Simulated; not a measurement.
```
! title: (BAs)3(BeS)1 [001] superlattice, started as zinc blende: phonons and vibrational spectra
! method: DFT PBEsol, scalar-relativistic, plane waves, PAW
! program: unnamed code
! settings of one run: cutoff 420 eV, 12×12×4 k-mesh, Methfessel-Paxton occupations, smearing width 0.2 eV
! cost: 4 runs, 3.4 min in all on 8 threads of Intel Xeon Platinum 8488C (Sapphire Rapids), shared host (the runs of this entry)
! notes: The structure was built from a prototype and need not be the compound’s stable phase. With no gap, or one that is small against the smearing, the frequencies hang on the k mesh and the smearing, most of all near Kohn anomalies. A semilocal functional can close a gap that the real compound would have, so the metallic treatment may be an artefact of the level. The starting cell was built on a prototype and not taken from a measurement, so the phase need not exist. These are harmonic frequencies at zero temperature: anharmonic shifts, linewidths and thermal expansion are left out.
! space group after relaxation (within 0.01 Å): Pmm2
! volume per atom: 13.7 Å³
! electronic character: no gap on this mesh
! highest optical mode at the zone centre (no LO-TO term): 709 cm⁻¹
! lowest optical zone-centre mode: 110 cm⁻¹
! imaginary modes at Γ (the only wavevector solved): none
CELL_PARAMETERS angstrom
2.38728 2.38728 0.00000
-2.38988 2.38988 0.00000
0.00000 0.00000 9.62001
ATOMIC_POSITIONS crystal
As 0.50000 0.00000 0.12429
As 0.00000 0.50000 0.37168
As 0.50000 0.00000 0.61834
B 0.00000 0.00000 0.00115
B 0.50000 0.50000 0.24738
B 0.00000 0.00000 0.49545
Be 0.50000 0.50000 0.75571
S 0.00000 0.50000 0.88600
```

[Logs are printed without paths, hosts, clocks, repeated set-up lines and the standing remarks that a program may print on its own settings, such as how far it seeks lower states.]

[Hosts, paths, dates, database ids (printed as entryN), source tags and the programs' standing remarks are cut or masked in the printed files.]
